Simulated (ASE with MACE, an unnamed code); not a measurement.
# Adsorption of trimethylaluminium on alpha-Al2O3(0001): energy and structure

How much energy does the adsorption of trimethylaluminium on alpha-Al2O3(0001) release or cost, and how far does that hang on the level of theory?

Calculated with the unnamed code: Kohn-Sham DFT, PBE+D3(BJ), PAW (set soft_2), plane waves; cutoff 420 eV, fermi-dirac smearing of 0.025 eV (for the slabs). Every cell is relaxed with this functional, then solved at fixed geometry with r2SCAN+D4, PBE+D3(BJ) on a denser mesh, PBE, RPBE+D3(BJ) and HSE06+D3(BJ). Cutoffs: 420 eV for PBE+D3(BJ), PBE, RPBE+D3(BJ) and HSE06+D3(BJ); 500 eV for r2SCAN+D4.

**The cells**

The cell holds 60 atoms: 24 Al and 36 O. Its edges and angles: a = 9.580 Å, b = 9.580 Å, c = 22.046 Å, α = 90.0°, β = 90.0°, γ = 120.0°. It derives from Al2O3 (alpha-Al2O3(0001)). The starting structure: Corundum (0001), 2 x 2 cells, Al-terminated on both faces (lattice constants typed as starting values near PBE's), about 15 Å of vacuum, lower atoms held. Vacuum lies along c. 24 atoms are held.

- Trimethylaluminium on alpha-Al2O3(0001): one whole molecule of trimethylaluminium lowered over a top site, eased by MACE.

Molecules sit alone in boxes of 15 to 16 Å, at Γ at every level, with a smearing of 0.01 eV.

The input of the single point on the relaxed bare surface:

```yaml
crystal:
  lattice:
    - [9.58, 0.0, 0.0]
    - [-4.79, 8.29652, 0.0]
    - [0.0, 0.0, 22.04645]
  atoms:
    - { symbol: Al, position: [0.0, 0.0, 0.13317] }
    - { symbol: Al, position: [0.33333, 0.16667, 0.23064] }
    - { symbol: Al, position: [1.0, 1.0, 0.27866] }
    - { symbol: Al, position: [0.33333, 0.16667, 0.08559] }
    [... 54 atom lines left out ...]
    - { symbol: O, position: [0.66661, 0.6739, 0.18198] }
    - { symbol: O, position: [0.8261, 0.99271, 0.18198] }
kpoints:
  mp_grid: { grid: [1, 1, 1] }
hamiltonian:
  xc: pbe
  dispersion: d3bj
scf:
  occupations: { method: fermi_dirac, width: 0.025 }
output:
  forces: true
  populations: true
  dos:
    method: { smearing: { sigma: 0.08 } }
    de: 0.1
    projected:
      site_lists:
        Al: [Al]
        O: [O]
        slab: [... 60 sites ...]
  eigenvalues: true
  write_density: true
  write_potential: true
  volumetric_format: npy
```

```
                                   cell      formula  k-mesh  relaxation steps  gain on relaxing (eV)  free energy, PBE+D3(BJ) (eV)  Kohn-Sham gap (eV)  time of its runs on this page
                      alpha-Al2O3(0001)      Al24O36   1×1×1                 3                   0.03                    -33412.564                5.13                        2.8 min
trimethylaluminium on alpha-Al2O3(0001)  Al25H9C3O36   1×1×1                34                   4.05                    -34851.510                4.54                        6.8 min
                     trimethylaluminium       AlH9C3   1×1×1                 5                   0.04                     -1435.052                5.10                           92 s
```

The gap is that between the highest filled and lowest empty Kohn-Sham level; a dash marks none computed or no clear gap. Times come from shared hosts and are rough.

**Reaction energies**

Products less reactants, from the free energies above and their like at the other levels, in eV; negative values release energy:

```
                          change  PBE+D3(BJ)  r2SCAN+D4  PBE+D3(BJ), denser mesh    PBE  RPBE+D3(BJ)  HSE06+D3(BJ)
adsorption of trimethylaluminium       -3.89      -3.95                    -3.89  -3.16        -4.38         -4.07
```

Worked for the first row at PBE+D3(BJ): (-34851.510) − (-33412.564) − (-1435.052) = -3.894 eV (from unrounded energies).

**What the relaxations did**

Bonds are pairs closer than 1.18 times the sum of covalent radii, pairs of two metal atoms left out; a bond counts as made or broken only if it crosses from under that bound to over 1.3 times, or back. All concern the added atoms.

| cell | bonds to the surface at the end | nearest contact (Å) | made in DFT | broken in DFT | largest move (Å) |
| --- | --- | --- | --- | --- | --- |
| trimethylaluminium on alpha-Al2O3(0001) | 3 Al–O and 2 Al–C | Al–O 1.84 | 2 Al–C and 2 Al–O | 2 Al–C | 2.94 |

**Findings**

The change releases 3.89 eV at PBE+D3(BJ). The molecule has lost 2 of its 12 bonds, so the adsorption is dissociative. A surface atom stands 0.8 Å from its place in the starting slab, so the energy holds a rearrangement of the surface too. At the same geometries the levels give -4.38 (RPBE+D3(BJ)) to -3.16 eV (PBE), the denser mesh leaves it within 0.01 eV and the D3 term supplies -0.73 eV of it. Bonds broke during the DFT relaxation of trimethylaluminium on alpha-Al2O3(0001), so its name describes the start, not the end.

Limits: These are static energies with no barriers, zero-point energy or heat. Where a gas molecule is taken up, its entropy is lost, which at room temperature and above is worth several tenths of an eV to over 1 eV a molecule and isn't counted. All slabs, the starting one too, were first eased by a machine-learned potential, and one starting arrangement a cell was relaxed; others may lie lower. Only one face is changed, and the cells carry no dipole correction. Levels with D3 or D4 differ in the size of their dispersion terms as well as in the functional. The reference for trimethylaluminium is the monomer, though the vapour holds dimers; counting from a dimer would weaken the binding by some tenths of an eV. In some runs the program notes that positions were snapped to a detected symmetry and the exchange-correlation potential is rough where the density is thin.

Wall times in the study that this comes from, which may hold more runs than are used here (Al2O3; Al25H9C3O36; AlH9C3, 13 to 73 atoms), on shared hosts:

| program | run | level | k-mesh | cutoff | hardware | runs | wall time |
| --- | --- | --- | --- | --- | --- | --- | --- |
| unnamed code | SCF | PBE+D3(BJ) | 1×1×1 to 2×2×1 | 420 eV | 4 threads of Arm Neoverse V2 | 4 | 3 to 27 s each |
| unnamed code | relaxation of atoms | PBE+D3(BJ) | 1×1×1 | 420 eV | 4 threads of Arm Neoverse V2 | 3 | 12 s to 3.4 min each |
| unnamed code | SCF and DOS | PBE+D3(BJ) | 1×1×1 | 420 eV | 4 threads of Arm Neoverse V2 | 3 | 4.2 to 14 s each |
| unnamed code | SCF | r2SCAN+D4 | 1×1×1 | 500 eV | 4 threads of Arm Neoverse V2 | 3 | 18 to 52 s each |
| unnamed code | SCF | PBE | 1×1×1 | 420 eV | 4 threads of Arm Neoverse V2 | 3 | 3 to 8.1 s each |
| unnamed code | SCF | RPBE+D3(BJ) | 1×1×1 | 420 eV | 4 threads of Arm Neoverse V2 | 3 | 3.1 to 8.2 s each |
| unnamed code | SCF | HSE06+D3(BJ) | 1×1×1 | 420 eV | 4 threads of Arm Neoverse V2 | 3 | 15 s to 1.9 min each |

[Logs are printed without paths, hosts, clocks, repeated set-up lines and the standing remarks that a program may print on its own settings, such as how far it seeks lower states.]

[Hosts, paths, dates, database ids (printed as entryN), source tags and the programs' standing remarks are cut or masked in the printed files.]
